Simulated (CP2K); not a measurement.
# NEXAFS of sulfuryl fluoride from linear-response TDDFT, part 2 of 3

Wanted: line positions and strengths at the S L₂,₃ and F K edges of sulfuryl fluoride.

CP2K 2026.2; core excitations of sulfuryl fluoride by linear-response TDDFT with core-valence separation.

So far. Step 2 (Relaxing the start structure): The optimisation converged. Bond lengths (Å): O1–S2 1.421, S2–O3 1.423, S2–F4 1.576, S2–F5 1.570. Step 4 (GW2X correction, S L₂,₃ edge): The lowest line over the strength cut lies at 170.61 eV, against 168.49 eV (PBEh(45%), aug-cc-pVTZ).

## Step 5: F K edge, PBEh(45%), aug-cc-pVTZ

Level of this step: core excitations by linear-response TDDFT with core-valence separation, all-electron GAPW, PBEh(45%) (CP2K).

One atom of each bonding pattern is excited: F4 (bonded to S), counted 2 times.

Input file run.inp:

```
&GLOBAL
  PROJECT mol
  RUN_TYPE ENERGY
  PRINT_LEVEL LOW
  PREFERRED_DIAG_LIBRARY SCALAPACK
&END GLOBAL
&FORCE_EVAL
  &DFT
    BASIS_SET_FILE_NAME EMSL_BASIS_SETS
    POTENTIAL_FILE_NAME POTENTIAL
    AUTO_BASIS RI_XAS MEDIUM
    CHARGE 0
    &MGRID
      CUTOFF 300
      REL_CUTOFF 50
      NGRIDS 5
    &END MGRID
    &QS
      METHOD GAPW
    &END QS
    &POISSON
      PERIODIC NONE
      PSOLVER WAVELET
    &END POISSON
    &SCF
      SCF_GUESS ATOMIC
      EPS_SCF 1.0E-07
      MAX_SCF 60
    &END SCF
    &XC
      &XC_FUNCTIONAL
        &HYB_GGA_XC_PBEH
          _BETA 0.45
        &END HYB_GGA_XC_PBEH
      &END XC_FUNCTIONAL
      &HF
        FRACTION 0.45
        &MEMORY
          MAX_MEMORY 3000
        &END MEMORY
      &END HF
    &END XC
    &XAS_TDP
      &DONOR_STATES
        DEFINE_EXCITED BY_INDEX
        ATOM_LIST 4
        STATE_TYPES 1s
        N_SEARCH 9
        LOCALIZE
      &END DONOR_STATES
      TAMM_DANCOFF T
      N_EXCITED 30
      GRID F 150 200
      &KERNEL
        RI_REGION 3
        &XC_FUNCTIONAL
          &HYB_GGA_XC_PBEH
            _BETA 0.45
          &END HYB_GGA_XC_PBEH
        &END XC_FUNCTIONAL
        &EXACT_EXCHANGE
          FRACTION 0.45
        &END EXACT_EXCHANGE
      &END KERNEL
    &END XAS_TDP
    &LOCALIZE
    &END LOCALIZE
  &END DFT
  &SUBSYS
    &CELL
      ABC 11 11 11
      PERIODIC NONE
    &END CELL
    &TOPOLOGY
      &CENTER_COORDINATES
      &END CENTER_COORDINATES
    &END TOPOLOGY
    &COORD
      O    -0.233557   -1.107589   -0.982988
      S    -0.057993   -0.143995    0.046051
      O    -0.323162   -0.358264    1.427543
      F    -0.782573    1.182343   -0.399191
      F     1.397284    0.427505   -0.091415
    &END COORD
    &KIND O
      BASIS_SET aug-cc-pVTZ
      POTENTIAL ALL
    &END KIND
    &KIND S
      BASIS_SET aug-cc-pVTZ
      POTENTIAL ALL
    &END KIND
    &KIND F
      BASIS_SET aug-cc-pVTZ
      POTENTIAL ALL
    &END KIND
  &END SUBSYS
&END FORCE_EVAL
```

Command:

```bash
$ OMP_NUM_THREADS=2 cp2k.psmp -i run.inp -o run.out
```

Numbers of over 12 decimals in the logs are rounded to 6 here.

The program printed:

```text
 [... SCF ...]
 Total energy:                                              -747.991282
 [...]
  # Start of calculations for donor state of type 1s for atom   4 of kind F
    The following localized MO(s) have been associated with the donor state(s)
    based on the overlap with the components of a minimal STO basis:
                                             Spin   MO index     overlap(sum)
                                                1          3          0.99936
    The next best overlap for spin 1 is 0.00000 for MO with index    1
    Mulliken population analysis retricted to the associated MO(s) yields:
                                                  Spin  MO index     charge
                                                     1         3      1.000
    Calculations done:
    First singlet XAS excitation energy (eV):                681.979925
  !===========================================================================!
  !     End of TDDFPT driven X-rays absorption spectroscopy calculations      !
  !===========================================================================!
 ENERGY| Total FORCE_EVAL ( QS ) energy [hartree]           -747.991282
```

The job ended after 79 s (2 threads of Arm Neoverse V1, shared host; peak memory 3.1 GiB; 2.4 min of CPU time).

234 basis functions. The leading line of an atom is its first one with 35 % of the strongest within 2.5 eV of its lowest line over the strength cut. The first lines with a strength over 0.0015, states within 0.01 eV together:

```csv
atom,energy (eV),states,"strength, one atom"
"F4 (bonded to S), 2 alike",681.98,1,0.0398
,685.56,1,0.0112
,686.18,1,0.0049
,687.06,1,0.0019
,687.32,1,0.0096
,688.77,1,0.0067
,689.55,1,0.0022
```

On this uncorrected scale the thresholds (GW2X ionisation energy less its shift, from the run below) lie at F4 688.1 eV; lines above them are discretised continuum.

Broadened with Gaussians of full width 0.5 eV, alike atoms added (oscillator strength per eV; rows of zeros left out):

```csv
E (eV),sum
681.50,0.012
681.75,0.083
682.00,0.148
682.25,0.067
682.50,0.008
685.00,0.001
685.25,0.015
685.50,0.041
685.75,0.030
686.00,0.018
686.25,0.018
686.50,0.006
686.75,0.004
687.00,0.018
687.25,0.039
687.50,0.027
687.75,0.006
688.00,0.001
688.25,0.003
688.50,0.013
688.75,0.026
689.00,0.015
689.25,0.009
689.50,0.022
689.75,0.020
690.00,0.007
690.25,0.002
690.50,0.002
690.75,0.003
691.00,0.001
691.50,0.003
691.75,0.012
692.00,0.016
692.25,0.010
692.50,0.004
692.75,0.002
693.00,0.003
693.25,0.007
693.50,0.008
693.75,0.007
694.00,0.004
694.25,0.001
694.50,0.001
694.75,0.004
695.00,0.010
695.25,0.011
695.50,0.012
695.75,0.026
```

## Step 6: GW2X correction, F K edge

Changed: GW2X switched on. The orbitals of the earlier run with this functional and basis are copied in, so most of the SCF is skipped.

Edit run.inp of step 5 so:

```diff
@@ -25,3 +25,3 @@
     &SCF
-      SCF_GUESS ATOMIC
+      SCF_GUESS RESTART
       EPS_SCF 1.0E-07
@@ -64,2 +64,4 @@
       &END KERNEL
+      &GW2X
+      &END GW2X
     &END XAS_TDP
```

The program printed:

```text
 [... SCF ...]
 Total energy:                                              -747.991282
 [...]
  # Start of calculations for donor state of type 1s for atom   4 of kind F
    The following localized MO(s) have been associated with the donor state(s)
    based on the overlap with the components of a minimal STO basis:
                                             Spin   MO index     overlap(sum)
                                                1          3          0.99936
[...]
4                        0.000048
      Final GW2X shift for this donor MO (eV):   3.964788
    Calculations done:
    First singlet XAS excitation energy (eV):                685.944727
    Ionization potentials for XPS (GW2X):                    692.097693
  !===========================================================================!
  !     End of TDDFPT driven X-rays absorption spectroscopy calculations      !
  !===========================================================================!
 ENERGY| Total FORCE_EVAL ( QS ) energy [hartree]           -746.215994
```

Wall time 44 s (2 threads); peak memory 3.3 GiB.

The closing ENERGY line (-746.216 Ha) differs from the SCF total energy (-747.991 Ha); it is printed after the GW2X step and isn't used here.

Against PBEh(45%) in aug-cc-pVTZ, the leading line moves by +3.97 eV, to 685.95 eV.

```csv
atom,GW2X shift (eV),core ionisation energy (eV),leading line (eV),term value (eV)
F4,3.96,692.10,685.95,6.15
```

## Step 7: Another functional, S L₂,₃ edge

Changed: functional from PBEh(45%) to PBE0.

Input file run.inp:

```
&GLOBAL
  PROJECT mol
  RUN_TYPE ENERGY
  PRINT_LEVEL LOW
  PREFERRED_DIAG_LIBRARY SCALAPACK
&END GLOBAL
&FORCE_EVAL
  &DFT
    BASIS_SET_FILE_NAME EMSL_BASIS_SETS
    POTENTIAL_FILE_NAME POTENTIAL
    AUTO_BASIS RI_XAS MEDIUM
    CHARGE 0
    &MGRID
      CUTOFF 300
      REL_CUTOFF 50
      NGRIDS 5
    &END MGRID
    &QS
      METHOD GAPW
    &END QS
    &POISSON
      PERIODIC NONE
      PSOLVER WAVELET
    &END POISSON
    &SCF
      SCF_GUESS ATOMIC
      EPS_SCF 1.0E-07
      MAX_SCF 60
    &END SCF
    &RELATIVISTIC
      METHOD ZORA
      ZORA_TYPE MP
      TRANSFORMATION ATOM
    &END RELATIVISTIC
    &XC
      &XC_FUNCTIONAL
        &HYB_GGA_XC_PBEH
        &END HYB_GGA_XC_PBEH
      &END XC_FUNCTIONAL
      &HF
        FRACTION 0.25
        &MEMORY
          MAX_MEMORY 3000
        &END MEMORY
      &END HF
    &END XC
    &XAS_TDP
      &DONOR_STATES
        DEFINE_EXCITED BY_INDEX
        ATOM_LIST 2
        STATE_TYPES 2p
        N_SEARCH 9
        LOCALIZE
      &END DONOR_STATES
      TAMM_DANCOFF T
      N_EXCITED 16
      EXCITATIONS RCS_SINGLET
      EXCITATIONS RCS_TRIPLET
      SOC
      GRID S 150 200
      &KERNEL
        RI_REGION 3
        &XC_FUNCTIONAL
          &HYB_GGA_XC_PBEH
          &END HYB_GGA_XC_PBEH
        &END XC_FUNCTIONAL
        &EXACT_EXCHANGE
          FRACTION 0.25
        &END EXACT_EXCHANGE
      &END KERNEL
    &END XAS_TDP
    &LOCALIZE
    &END LOCALIZE
  &END DFT
  &SUBSYS
    &CELL
      ABC 11 11 11
      PERIODIC NONE
    &END CELL
    &TOPOLOGY
      &CENTER_COORDINATES
      &END CENTER_COORDINATES
    &END TOPOLOGY
    &COORD
      O    -0.233557   -1.107589   -0.982988
      S    -0.057993   -0.143995    0.046051
      O    -0.323162   -0.358264    1.427543
      F    -0.782573    1.182343   -0.399191
      F     1.397284    0.427505   -0.091415
    &END COORD
    &KIND O
      BASIS_SET aug-cc-pVTZ
      POTENTIAL ALL
    &END KIND
    &KIND S
      BASIS_SET aug-cc-pVTZ
      POTENTIAL ALL
    &END KIND
    &KIND F
      BASIS_SET aug-cc-pVTZ
      POTENTIAL ALL
    &END KIND
  &END SUBSYS
&END FORCE_EVAL
```

The program printed:

```text
 [... SCF ...]
 Total energy:                                              -749.843447
 [...]
  # Start of calculations for donor state of type 2p for atom   2 of kind S
    The following localized MO(s) have been associated with the donor state(s)
    based on the overlap with the components of a minimal STO basis:
                                             Spin   MO index     overlap(sum)
                                                1          7          1.52421
[...]
1         9      1.027
    Calculations done:
    First singlet XAS excitation energy (eV):                165.651581
    First triplet XAS excitation energy (eV):                165.125197
    First SOC XAS excitation energy (eV):                    164.762168
  !===========================================================================!
  !     End of TDDFPT driven X-rays absorption spectroscopy calculations      !
  !===========================================================================!
 ENERGY| Total FORCE_EVAL ( QS ) energy [hartree]           -749.843447
```

The job ended after 84 s (2 threads; peak memory 3 GiB).

The lowest line over the strength cut lies at 165.13 eV, against 168.49 eV (PBEh(45%), aug-cc-pVTZ).

## Step 8: Another functional, F K edge

Changed: functional from PBEh(45%) to PBE0.

Edit run.inp of step 5 so:

```diff
@@ -32,3 +32,2 @@
         &HYB_GGA_XC_PBEH
-          _BETA 0.45
         &END HYB_GGA_XC_PBEH
@@ -36,3 +35,3 @@
       &HF
-        FRACTION 0.45
+        FRACTION 0.25
         &MEMORY
@@ -57,3 +56,2 @@
           &HYB_GGA_XC_PBEH
-            _BETA 0.45
           &END HYB_GGA_XC_PBEH
@@ -61,3 +59,3 @@
         &EXACT_EXCHANGE
-          FRACTION 0.45
+          FRACTION 0.25
         &END EXACT_EXCHANGE
```

The program printed:

```text
 [... SCF ...]
 Total energy:                                              -747.974090
 [...]
  # Start of calculations for donor state of type 1s for atom   4 of kind F
    The following localized MO(s) have been associated with the donor state(s)
    based on the overlap with the components of a minimal STO basis:
                                             Spin   MO index     overlap(sum)
                                                1          3          0.99909
    The next best overlap for spin 1 is 0.00000 for MO with index    1
    Mulliken population analysis retricted to the associated MO(s) yields:
                                                  Spin  MO index     charge
                                                     1         3      1.000
    Calculations done:
    First singlet XAS excitation energy (eV):                672.978988
  !===========================================================================!
  !     End of TDDFPT driven X-rays absorption spectroscopy calculations      !
  !===========================================================================!
 ENERGY| Total FORCE_EVAL ( QS ) energy [hartree]           -747.974090
```

It took 77 s on 2 threads; peak memory 3.1 GiB; 2.3 min of CPU time.

Against PBEh(45%) in aug-cc-pVTZ, the leading line moves by -9.00 eV, to 672.98 eV; the strength of F4's goes from 0.0398 to 0.0295. The next line of F4 over the strength cut lies 2.12 eV higher, against 3.58.

## Step 9: GW2X on another functional, S L₂,₃ edge

Changed: functional from PBEh(45%) to PBE0 and GW2X switched on. The orbitals of the earlier run with this functional and basis are copied in, so most of the SCF is skipped.

Input file run.inp:

```
&GLOBAL
  PROJECT mol
  RUN_TYPE ENERGY
  PRINT_LEVEL LOW
  PREFERRED_DIAG_LIBRARY SCALAPACK
&END GLOBAL
&FORCE_EVAL
  &DFT
    BASIS_SET_FILE_NAME EMSL_BASIS_SETS
    POTENTIAL_FILE_NAME POTENTIAL
    AUTO_BASIS RI_XAS MEDIUM
    CHARGE 0
    &MGRID
      CUTOFF 300
      REL_CUTOFF 50
      NGRIDS 5
    &END MGRID
    &QS
      METHOD GAPW
    &END QS
    &POISSON
      PERIODIC NONE
      PSOLVER WAVELET
    &END POISSON
    &SCF
      SCF_GUESS RESTART
      EPS_SCF 1.0E-07
      MAX_SCF 60
    &END SCF
    &RELATIVISTIC
      METHOD ZORA
      ZORA_TYPE MP
      TRANSFORMATION ATOM
    &END RELATIVISTIC
    &XC
      &XC_FUNCTIONAL
        &HYB_GGA_XC_PBEH
        &END HYB_GGA_XC_PBEH
      &END XC_FUNCTIONAL
      &HF
        FRACTION 0.25
        &MEMORY
          MAX_MEMORY 3000
        &END MEMORY
      &END HF
    &END XC
    &XAS_TDP
      &DONOR_STATES
        DEFINE_EXCITED BY_INDEX
        ATOM_LIST 2
        STATE_TYPES 2p
        N_SEARCH 9
        LOCALIZE
      &END DONOR_STATES
      TAMM_DANCOFF T
      N_EXCITED 16
      EXCITATIONS RCS_SINGLET
      EXCITATIONS RCS_TRIPLET
      SOC
      GRID S 150 200
      &KERNEL
        RI_REGION 3
        &XC_FUNCTIONAL
          &HYB_GGA_XC_PBEH
          &END HYB_GGA_XC_PBEH
        &END XC_FUNCTIONAL
        &EXACT_EXCHANGE
          FRACTION 0.25
        &END EXACT_EXCHANGE
      &END KERNEL
      &GW2X
      &END GW2X
    &END XAS_TDP
    &LOCALIZE
    &END LOCALIZE
  &END DFT
  &SUBSYS
    &CELL
      ABC 11 11 11
      PERIODIC NONE
    &END CELL
    &TOPOLOGY
      &CENTER_COORDINATES
      &END CENTER_COORDINATES
    &END TOPOLOGY
    &COORD
      O    -0.233557   -1.107589   -0.982988
      S    -0.057993   -0.143995    0.046051
      O    -0.323162   -0.358264    1.427543
      F    -0.782573    1.182343   -0.399191
      F     1.397284    0.427505   -0.091415
    &END COORD
    &KIND O
      BASIS_SET aug-cc-pVTZ
      POTENTIAL ALL
    &END KIND
    &KIND S
      BASIS_SET aug-cc-pVTZ
      POTENTIAL ALL
    &END KIND
    &KIND F
      BASIS_SET aug-cc-pVTZ
      POTENTIAL ALL
    &END KIND
  &END SUBSYS
&END FORCE_EVAL
```

The program printed:

```text
 [... SCF ...]
 Total energy:                                              -749.843447
 [...]
  # Start of calculations for donor state of type 2p for atom   2 of kind S
    The following localized MO(s) have been associated with the donor state(s)
    based on the overlap with the components of a minimal STO basis:
                                             Spin   MO index     overlap(sum)
                                                1          7          1.52421
[...]
First SOC XAS excitation energy (eV):                    172.178347
    Ionization potentials for XPS (GW2X + SOC):              178.158915
                                                             177.032558
                                                             176.856777
  !===========================================================================!
  !     End of TDDFPT driven X-rays absorption spectroscopy calculations      !
  !===========================================================================!
 ENERGY| Total FORCE_EVAL ( QS ) energy [hartree]           -748.067120
```

Run time: 54 s. Hardware: 2 threads; peak memory 3.4 GiB; 97 s of CPU time.

The closing ENERGY line (-748.067 Ha) differs from the SCF total energy (-749.843 Ha); it is printed after the GW2X step and isn't used here.

The lowest line over the strength cut lies at 172.56 eV, against 168.49 eV (PBEh(45%), aug-cc-pVTZ).

Core ionisation energies at this level: S2 176.86/177.03/178.16 eV; the 2p½ level lies 1.21 eV above the 2p3/2 pair.

[end of part 2 of 3]

[Banner, clock and machine lines of the logs are left out without a mark of their own.]

[Logs are printed without paths, hosts, clocks, repeated set-up lines and the standing remarks that a program may print on its own settings, such as how far it seeks lower states.]

[Hosts, paths, dates, database ids (printed as entryN), source tags and the programs' standing remarks are cut or masked in the printed files.]
